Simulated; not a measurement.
# 2H-TaSSe monolayer in a perpendicular field, part 2 of 2

Aim: how the 2H-TaSSe monolayer screens a field along its normal, and what the field does to its bands. A positive field points along +c.

Plane-wave DFT, PBE-D3(BJ), built-in PAW.

So far. Step 2 (Relaxation): The lattice constant a goes from 3.405 to 3.375 Å.

## (3) Single point, field 0

A sawtooth potential applies the field, turning back in the middle of the vacuum. With the dipole correction the typed value is the field outside the slab. The induced dipole is small, so the SCF threshold is tight.

The cell differs from the one that the last finished run ended in (c 38.225 → 21.242 Å).

File input.yaml:

```yaml
crystal:
  lattice:
    - [3.3745992399, 0.0, 0.0]
    - [-1.6872996199, 2.9224886693, 0.0]
    - [0.0, 0.0, 21.2423431283]
  atoms:
    - { symbol: Se, position: [0.3333333333, 0.6666666667, 0.4236820743] }
    - { symbol: Ta, position: [0.0, 0.0, 0.5050681872] }
    - { symbol: S, position: [0.3333333333, 0.6666666667, 0.5763179257] }
kpoints:
  mp_grid: { grid: [18, 18, 1] }
  band_path:
    path: [[0, 0, 0], [0.5, 0, 0], [0.33333333, 0.33333333, 0], [0, 0, 0]]
    npoints: 16
hamiltonian:
  xc: pbe
  dispersion: d3bj
scf:
  occupations: { method: fermi_dirac, width: 0.02585 }
  convergence: { dr2_threshold: 1.0e-10 }
efield:
  axis: 3
  dipole_correction: true
  ramp_position: 0.97
  ramp_width: 0.06
  amplitude: 0
output:
  dos: { projected: true, e_range: [-6, 5] }
  write_potential: true
  write_density: true
  volumetric_format: npy
  elf: true
```

Run with:

```bash
> dft run input.yaml --threads 2 --pin off --max-ram 3072MiB --backend cpu --events-out ev --progress --plain --runs-dir out
```

Numbers of over 12 decimals in the logs are rounded to 6 here.

What it wrote:

```text
[...]
Crystal: 3 atoms, lattice volume = 209.497 Å³
Basis set: ecut = 420 eV, 4139 PW (Γ)
Bands: 22, of which v1, the nominal top of the filled ones, is band 18 counted from 1 (17 counted from 0)
Symmetry: 6 space group operations
[...]
k-points: 37 of 324 (time reversal used)
[...]
SCF iter   1: F=—  HF=-16307.119450 eV  |F-HF|=—  |Δ(HF+E_count)|=         —  Δρ=3.18e-3  dr2=1.85e-1  ethr=1.77e-3  p=-0.045 e·Å  D=-3.92e-2 V/Å  ΔV_dip=0.83 eV  dr2_dipole=4.73e-2  V_vac-E_F(+/−)=5.61/4.77 eV  ⟨swp⟩=9.4  Hψ=4640  notcnv=0
efield: sawtooth ramp at fractional position 0.9700 (set: `efield.ramp_position`, or a place that a band, a saddle search or an elastic batch's reference lends), width 0.0600; the density the first Hamiltonian is built on has a dipole p = -0.045 e·Å; the dipole correction subtracts the counter field D = -3.92e-2 V/Å, which shifts the + side's vacuum level by +0.83 eV against the − side's; the planar-averaged density in the ramp window peaks in size at 2.8e-5 e/Å³
[...]
SCF iter   2: F=—  HF=-16307.113872 eV  |F-HF|=—  |Δ(HF+E_count)|=   5.58e-3  Δρ=2.34e-3  dr2=3.81e-2  ethr=5.30e-4  p=0.001 e·Å  D=5.92e-4 V/Å  ΔV_dip=-0.01 eV  dr2_dipole=2.73e-3  V_vac-E_F(+/−)=5.74/5.75 eV  ⟨swp⟩=3.0  Hψ=1472  notcnv=0  defer=3
[...]
SCF iter  10: F=-16307.105853 eV  HF=-16307.105853 eV  |F-HF|=1.13e-10  |Δ(HF+E_count)|=   2.71e-9  Δρ=8.86e-8  dr2=1.81e-11  ethr=1.00e-12  p=-0.014 e·Å  D=-1.22e-2 V/Å  ΔV_dip=0.26 eV  dr2_dipole=1.28e-12  V_vac-E_F(+/−)=5.71/5.45 eV  ⟨swp⟩=4.4  Hψ=2612  notcnv=0
SCF 1 converged in 10 iterations: F = -16307.105853 eV  dr2 = 1.81e-11
[...]
NSCF: frozen V_eff on 49 k-points
efield: sawtooth ramp at fractional position 0.9700 (kept from the solve that this one continues, or follows in the run), width 0.0600; the density the first Hamiltonian is built on has a dipole p = -0.014 e·Å; the dipole correction subtracts the counter field D = -1.22e-2 V/Å, which shifts the + side's vacuum level by +0.26 eV against the − side's; the planar-averaged density in the ramp window peaks in size at 7.6e-6 e/Å³
WARN: The output density's exchange-correlation potential varies sharply where the density is thin. Do not read a vacuum level from v_tot or v_xc, or from such a field of the output density. On a cell that repeats whose density bears no net charge and no dipole along the vacuum's axis use v_es (v_loc + v_h of the components); under efield.dipole_correction with no amplitude use v_es + v_field, which holds any externa [...]
SCF converged after 10 iterations
Free energy (F): -16307.105853 eV
[...]
Internal energy: -16307.099719 eV  (E = F + TS)
E sigma→0 (E₀):  -16307.102786 eV
Entropy (-TS):   -0.006133 eV (-2.044 meV/atom)
Fermi energy:    -0.840262 eV
Dipole field:    D = -0.012163 V/Å  (p = -0.014082 e·Å, saw-weighted, corrected)
Work function:   Φ+ = 5.7109 eV   Φ− = 5.4525 eV
Levels:          The Fermi level and band energies are counted from a zero that moves with the ramp; work functions are not
[...]
--- Band table (eV; the first three rows and the last of 37) ---
  k-point 0: bands = [... 14 lower, -2.5536, -1.6868, -1.6868, 0.0345, 2.4337, 2.4337, 2.5391, 2.5391]
  k-point 1: bands = [... 14 lower, -2.6013, -1.7471, -1.7289, 0.0001, 2.3362, 2.4436, 2.4894, 2.5382]
  k-point 2: bands = [... 14 lower, -2.8058, -1.8941, -1.8265, -0.1238, 2.0775, 2.3833, 2.3993, 2.7786]
  k-point 36: bands = [... 14 lower, -4.2882, -3.6409, -2.6282, -0.1983, 1.4547, 3.1121, 3.6118, 4.7933]
```

The job ended after 11 s (2 threads of Arm Neoverse V2, shared host; peak memory 0.52 GiB).

This step gave:

```yaml
energy_at_zero_smearing: -16307.1028 eV
work_function_upper_face: 5.711 eV
work_function_lower_face: 5.453 eV
dipole_along_the_normal: -0.01408 e·Å
step_between_the_vacuum_levels: 0.2584 eV
```

Running mean over a fixed 2.5 Å (it still follows the layers) of the planar mean; the ramp of the sawtooth is left out. Table of electron's electrostatic potential energy less the Fermi level by z:

z (Å), electron's electrostatic potential energy less the Fermi level (eV) and a bar from the least value:
```
     2.95       5.45 #############################
     3.39       5.45 #############################
     3.84       5.45 #############################
     4.13       5.45 #############################
     4.57       5.45 #############################
     5.02       5.45 #############################
     5.46       5.45 #############################
     5.90       5.43 #############################
     6.20       5.39 #############################
     6.64       5.21 #############################
     7.08       4.51 ############################
     7.52       3.07 #########################
     7.97       1.41 ######################
     8.41      -0.34 ##################
     8.70      -1.54 ################
     9.15      -3.89 ###########
     9.59      -6.77 ######
    10.03      -8.49 ##
    10.47      -9.06 #
    10.77      -9.35 #
    11.21      -9.63 
    11.65      -8.64 ##
    12.10      -5.54 ########
    12.54      -2.45 ##############
    12.83      -0.93 #################
    13.28       1.28 #####################
    13.72       3.44 ##########################
    14.16       5.01 #############################
    14.60       5.54 ##############################
    15.05       5.67 ##############################
    15.34       5.70 ##############################
    15.78       5.71 ##############################
    16.23       5.71 ##############################
    16.67       5.71 ##############################
    17.11       5.71 ##############################
    17.41       5.71 ##############################
    17.85       5.71 ##############################
    18.29       5.71 ##############################
```

The density of states has structure finer than the step of the table below, so its rows give means over 0.25 eV, whole bins alone (the curve runs from -6 to 1.99 eV). Peaks (eV: height): -4.100: 5.52, -3.820: 6.91, -3.660: 7.34, -2.830: 6.62, -1.590: 7.08, -1.200: 4.78, -0.070: 4.59.

The density of states by energy, zero at the Fermi level; means over each step:

```tsv
energy (eV)	density of states (states/eV a cell)
-5.75	0.356
-5.50	1.40
-5.25	1.78
-5.00	2.54
-4.75	2.65
-4.50	1.70
-4.25	1.90
-4.00	2.22
-3.75	5.39
-3.50	0.961
-3.25	1.15
-3.00	3.14
-2.75	3.89
-2.50	2.39
-2.25	1.55
-2.00	1.01
-1.75	2.52
-1.50	4.56
-1.25	3.57
-1.00	2.69
-0.75	0.0670
-0.50	0.192
-0.25	2.07
0.00	2.84
0.25	1.44
0.50	0.934
0.75	0.516
1.00	0.0139
1.25	0
```

Projected DOS per atom over height of the atomic layer and energy from the Fermi level. Layers: Se Ta S from below.

Ten even steps from '0' (0.00 states/eV) to '9' (2.09 states/eV), each cell a mean:
```
000
000
000
010
040
181
030
000
833
936
413
222
245
548
112
446
435
322
344
234
122
000
```
Columns: height of the atomic layer (Å) from 9 to 12.2 (not evenly spaced); rows upwards: energy from the Fermi level (eV) from -5.96 to 1.96.

Electronic bands along the path, in eV, zero at the Fermi level:

```tsv
point	band 14	band 15	band 16	band 17	band 18	band 19	band 20	band 21
Γ	-2.42	-1.71	-0.85	-0.85	0.87	3.27	3.27	3.38
halfway	-3.06	-2.37	-1.34	-1.25	-0.03	2.76	3.03	3.60
M	-3.76	-2.83	-1.61	-0.95	-0.33	3.44	3.71	4.21
halfway	-3.68	-2.94	-2.35	-1.63	0.20	3.01	3.98	4.37
K	-3.87	-3.45	-2.80	-1.79	0.64	2.29	3.95	4.45
halfway	-3.25	-2.80	-1.76	-1.07	-0.03	2.53	3.23	3.55
Γ	-2.42	-1.71	-0.85	-0.85	0.87	3.27	3.27	3.38
```

Valence density in the ca plane at fractional y = 0.667, with atoms of Se and S within 0.2 Å of it. It is the smooth field of the valence electrons, not physical close to the nuclei.

Ten steps, logarithmic in the rise over the least value, from '0' (0 e/Å³) to '9' (29 e/Å³), each cell a mean:
```
00000000000000000000111122111000000000000000
00000000000000000000011122110000000000000000
00000000000000000001111111111110000000000000
00000000000000000122322111122221000000000000
00000000000000000136752111233332100000000000
00000000000000000259973111232232100000000000
00000000000000000248963111233232100000000000
00000000000000000124432111223321000000000000
00000000000000000011221111112210000000000000
```
Columns run along c (16.0 Å, from fractional 0.09 to 0.84 of the cell), rows up along a (3.4 Å). Atoms in or near the plane, at fractional coordinates: Se at (0.42, 0.33), S at (0.58, 0.33).

Electrostatic potential energy in the ca plane at fractional y = 0.667, with atoms of Se and S within 0.2 Å of it. With pseudopotentials it is smooth inside the atoms' cores, unlike the true potential.

Values in eV, 5 rows by 16 columns, each cell a mean:
```
  5   5   5   5   4   2  -4 -14  -2   3   5   5   5   5   5   5
  5   5   5   5   3  -4  -4  -9  -4   0   4   5   5   5   5   5
  5   5   5   5  -2 -15 -11  -2 -20 -16   4   5   5   5   5   5
  5   5   5   5  -3 -12 -12  -1 -23 -19   4   5   5   5   5   5
  5   5   5   5   2 -11  -7  -5  -9  -5   4   5   5   5   5   5
```
Columns run along c (16.0 Å, from fractional 0.16 to 0.92 of the cell; values clipped at the 3rd and 97th percentile), rows up along a (3.4 Å). Atoms in or near the plane, at fractional coordinates: Se at (0.42, 0.33), S at (0.58, 0.33).

ELF in the ca plane at fractional y = 0.667, with atoms of Se and S within 0.2 Å of it. It is the smooth field of the valence electrons, not physical close to the nuclei.

Values, 5 rows by 16 columns, each cell a mean:
```
0.00 0.00 0.00 0.00 0.00 0.02 0.13 0.29 0.20 0.21 0.24 0.11 0.01 0.00 0.00 0.00
0.00 0.00 0.00 0.00 0.01 0.15 0.49 0.60 0.30 0.25 0.60 0.46 0.11 0.00 0.00 0.00
0.00 0.00 0.00 0.00 0.07 0.54 0.84 0.59 0.50 0.48 0.61 0.87 0.46 0.04 0.00 0.00
0.00 0.00 0.00 0.00 0.09 0.61 0.84 0.42 0.50 0.50 0.39 0.89 0.53 0.05 0.00 0.00
0.00 0.00 0.00 0.00 0.02 0.31 0.71 0.72 0.41 0.36 0.77 0.71 0.24 0.01 0.00 0.00
```
Columns run along c (16.0 Å, from fractional 0.09 to 0.84 of the cell), rows up along a (3.4 Å). Atoms in or near the plane, at fractional coordinates: Se at (0.42, 0.33), S at (0.58, 0.33).

The work function of the upper face is 5.71 eV.

## (4) Atoms held, field 0.1 V/Å

Changes to input.yaml since step 3:

```diff
@@ -25,5 +25,4 @@
   ramp_width: 0.06
-  amplitude: 0
+  amplitude: 0.1
 output:
-  dos: { projected: true, e_range: [-6, 5] }
   write_potential: true
@@ -31,2 +30 @@
   volumetric_format: npy
-  elf: true
```

What it wrote:

```text
[...]
Crystal: 3 atoms, lattice volume = 209.497 Å³
Basis set: ecut = 420 eV, 4139 PW (Γ)
Bands: 22, of which v1, the nominal top of the filled ones, is band 18 counted from 1 (17 counted from 0)
Symmetry: 6 space group operations
[...]
k-points: 37 of 324 (time reversal used)
[...]
--- Band table (eV; the first three rows and the last of 37) ---
  k-point 0: bands = [... 14 lower, -2.5645, -1.6942, -1.6942, 0.0342, 2.4279, 2.4279, 2.5336, 2.5336]
  k-point 1: bands = [... 14 lower, -2.6116, -1.7547, -1.7370, -0.0005, 2.3251, 2.4428, 2.4817, 2.5346]
  k-point 2: bands = [... 14 lower, -2.8151, -1.9023, -1.8358, -0.1251, 2.0642, 2.3857, 2.3929, 2.7738]
  k-point 36: bands = [... 14 lower, -4.2920, -3.6470, -2.6349, -0.2046, 1.4498, 3.1055, 3.6041, 4.7871]
[key lines of the parts left out:]
SCF converged after 12 iterations
Free energy (F): -16307.105897 eV
Fermi energy:    -0.844418 eV
Dipole field:    D = 0.012928 V/Å  (p = 0.014968 e·Å, saw-weighted, corrected)
```

It took 11 s on 2 threads; peak memory 0.51 GiB; 23 s of CPU time.

The dipole is 0.0150 e·Å, 0.0290 e·Å from its value without field.

## (5) Atoms held, field -0.1 V/Å

Changes to input.yaml since step 4:

```diff
@@ -25,3 +25,3 @@
   ramp_width: 0.06
-  amplitude: 0.1
+  amplitude: -0.1
 output:
```

What it wrote:

```text
[...]
Crystal: 3 atoms, lattice volume = 209.497 Å³
Basis set: ecut = 420 eV, 4139 PW (Γ)
Bands: 22, of which v1, the nominal top of the filled ones, is band 18 counted from 1 (17 counted from 0)
Symmetry: 6 space group operations
[...]
k-points: 37 of 324 (time reversal used)
[...]
--- Band table (eV; the first three rows and the last of 37) ---
  k-point 0: bands = [... 14 lower, -2.5436, -1.6801, -1.6801, 0.0340, 2.4385, 2.4385, 2.5441, 2.5441]
  k-point 1: bands = [... 14 lower, -2.5919, -1.7402, -1.7217, -0.0001, 2.3461, 2.4433, 2.4959, 2.5414]
  k-point 2: bands = [... 14 lower, -2.7975, -1.8866, -1.8180, -0.1232, 2.0892, 2.3796, 2.4049, 2.7827]
  k-point 36: bands = [... 14 lower, -4.2854, -3.6355, -2.6220, -0.1928, 1.4589, 3.1177, 3.6186, 4.7987]
[key lines of the parts left out:]
SCF converged after 12 iterations
Free energy (F): -16307.108713 eV
Fermi energy:    -0.836834 eV
Dipole field:    D = -0.037244 V/Å  (p = -0.043120 e·Å, saw-weighted, corrected)
```

Elapsed: 11 s, on 2 threads; peak memory 0.5 GiB; 23 s of CPU time.

The dipole is -0.0431 e·Å, -0.0290 e·Å from its value without field.

## (6) Response, atoms held

This step: plane-wave DFT, PBE-D3(BJ), built-in PAW; response to a field along the normal, atoms held.

The dipoles give the slope, and the difference of two potentials shows where the field is screened.

This step gave:

* equivalent conductor thickness p/(ε₀AE): 5.329 Å
* distance between the outer atoms: 3.242 Å

Table of dipole of the cell by applied field:

```tsv
applied field (V/Å)	dipole of the cell (e·Å)
-0.1000	-0.0431
0.0000	-0.0141
0.1000	0.0150
```

Local field over the applied field, running mean. From the potentials at -0.1 and 0.1 V/Å; running mean over 2.5 Å. The local field over applied field by z:

```tsv
z (Å)	local field over applied field
4.13	0.999
4.57	0.998
5.02	0.996
5.46	0.988
5.90	0.971
6.34	0.930
6.79	0.848
7.23	0.720
7.67	0.568
8.11	0.410
8.56	0.255
9.00	0.134
9.44	0.0718
9.88	0.0490
10.33	0.0350
10.92	0.0391
11.36	0.0598
11.80	0.0911
12.24	0.169
12.69	0.300
13.13	0.459
13.57	0.618
14.01	0.768
14.46	0.884
14.90	0.951
15.34	0.981
15.78	0.993
16.23	0.998
16.67	0.999
17.11	1.000
```

Electrons, planar mean, per unit field. The induced electron density by z:

```tsv
z (Å)	induced electron density (e/Å³ per V/Å)
4.13	2.2e-6
4.43	4.4e-6
4.87	1.3e-5
5.16	2.5e-5
5.61	7.0e-5
5.90	1.3e-4
6.20	2.5e-4
6.64	6.1e-4
6.93	0.00107
7.23	0.00179
7.67	0.00320
7.97	0.00370
8.41	0.00212
8.70	9.4e-4
9.00	7.4e-4
9.44	9.2e-4
9.74	-1.5e-5
10.03	-0.00119
10.47	-4.9e-4
10.77	6.3e-4
11.21	8.1e-4
11.51	1.5e-4
11.80	-8.3e-4
12.24	-6.5e-4
12.54	-0.00120
12.83	-0.00297
13.28	-0.00375
13.57	-0.00286
14.01	-0.00140
14.31	-7.9e-4
14.60	-4.3e-4
15.05	-1.6e-4
15.34	-8.1e-5
15.64	-4.0e-5
16.08	-1.3e-5
16.37	-6.4e-6
16.82	-2.1e-6
17.11	-9.8e-7
```

By hand: between -0.1 and 0.1 V/Å the dipole changes by 0.05809 e·Å, a slope of 0.2904 e·Å²/V. A perfect conductor of thickness t has p = ε₀AEt, so t = 180.95 × 0.2904 / 9.862 = 5.33 Å (e/ε₀ = 180.95 V·Å, A in Å²).

The induced dipole is that of a conductor 5.33 Å thick.

## (7) Outcome

```yaml
gap_without_field: none
work_function_upper_face: 5.71 eV
step_between_the_vacuum_levels: 0.258 eV
equivalent_conductor_thickness_atoms_held: 5.33 Å
```

In words: The induced dipole equals that of a perfect conductor 5.33 Å thick, while the outer atoms lie 3.24 Å apart. The two faces differ: the vacuum level above lies 0.26 eV higher than the one below. There is no gap over 0.03 eV, with or without the field. The first relaxation ran with spin and lost its moment, and the later runs have none; other magnetic states were not tried. Spin-orbit coupling is left out, which matters for the bands of elements this heavy.

[Logs are printed without paths, hosts, clocks, repeated set-up lines and the standing remarks that a program may print on its own settings, such as how far it seeks lower states.]

[Hosts, paths, dates, database ids (printed as entryN), source tags and the programs' standing remarks are cut or masked in the printed files.]

[Maps of the electrostatic potential energy from the program leave out the sawtooth potential of an applied field or a dipole correction, so their vacuum need not be flat; planar profiles and work functions include it.]

[The density of states shown here was stored with 400 of the rows of the run's finer table, so its peaks can read low, often by over a quarter, or be missed, and its means over a window can be off by a tenth or more.]
